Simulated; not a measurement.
Entries from a set of simulations; values are calculated unless marked as measured.

## Tc of HfZnAg in the AlB2 type from its phonons

Symmetry: P-6m2, No. 187, hexagonal system. The conventional cell has a = 4.508 Å, b = 4.508 Å, c = 2.898 Å, α = 90.00°, β = 90.00°, γ = 120.00°. Hf has 2 Hf at 2.90 Å and 6 Zn at 2.98 Å and 6 Ag at 2.98 Å nearest. Nearest to Zn lie 3 Ag at 2.60 Å and 2 Zn at 2.90 Å and 6 Hf at 2.98 Å. Nearest to Ag lie 3 Zn at 2.60 Å and 2 Ag at 2.90 Å and 6 Hf at 2.98 Å. Farther neighbours are not listed.

```yaml
method: DFT PBEsol, scalar-relativistic, plane waves, PAW; PAW set soft_1
program: unnamed code
settings_of_one_run: cutoff 420 eV, 9×9×9 k-mesh, Methfessel-Paxton occupations, smearing width 0.2 eV, 12×12×16 scattering mesh, 3×3×3 q-mesh, PAW set soft 1
cost: 9 runs, 41 min in all on 4 threads of Arm Neoverse V1, shared host (the runs of this entry)
notes: The structure was built from a prototype and need not be the compound’s stable phase. The program’s warnings: eigensolver not converged. The resistivity is not converged: the component that moves most changes by 31 % between the two finest meshes at 300 K. No spin–orbit coupling, which matters for Hf. The structure is a hand-built model. By the run’s own test λ is not converged in the fine mesh: it moves by 15 % between the two finest. The run’s transport test calls it not converged in the mesh; ρ(300 K) moves by 31 % in the component that moves most. The compound is a prototype filled by a generator; whether it can be made, and whether it orders so, was not tested. μ* is a typed number, phonons are harmonic, and spin fluctuations are left out; at μ* = 0.13 McMillan’s formula turns 1 % in λ into about 3.8 % in Tc.
meshes: q 3×3×3, k 9×9×9, scattering 12×12×16
coupling_constant_lambda: 0.584
log_mean_phonon_energy_omega_log: 10.7 meV
allen_dynes_tc_at_mu_star_0p1: 2.7 K
allen_dynes_tc_at_mu_star_0p13: 1.86 K
anisotropic_eliashberg_tc_at_mu_star_0p1: 2.81 K
anisotropic_eliashberg_tc_at_mu_star_0p13: 1.98 K
```

In the last run (PBEsol, q 3×3×3, k 9×9×9, scattering 12×12×16), with λ = 0.58 and ħω_log = 10.7 meV, Tc at μ* = 0.13 is 1.8 K by McMillan's formula, 1.9 K by Allen and Dynes's and 2.0 K by the anisotropic Eliashberg equations. Raising μ* from 0.10 to 0.16 lowers the Allen–Dynes value from 2.7 to 1.2 K.

[Logs are printed without paths, hosts, clocks, repeated set-up lines and the standing remarks that a program may print on its own settings, such as how far it seeks lower states.]

[Hosts, paths, dates, database ids (printed as entryN), source tags and the programs' standing remarks are cut or masked in the printed files.]
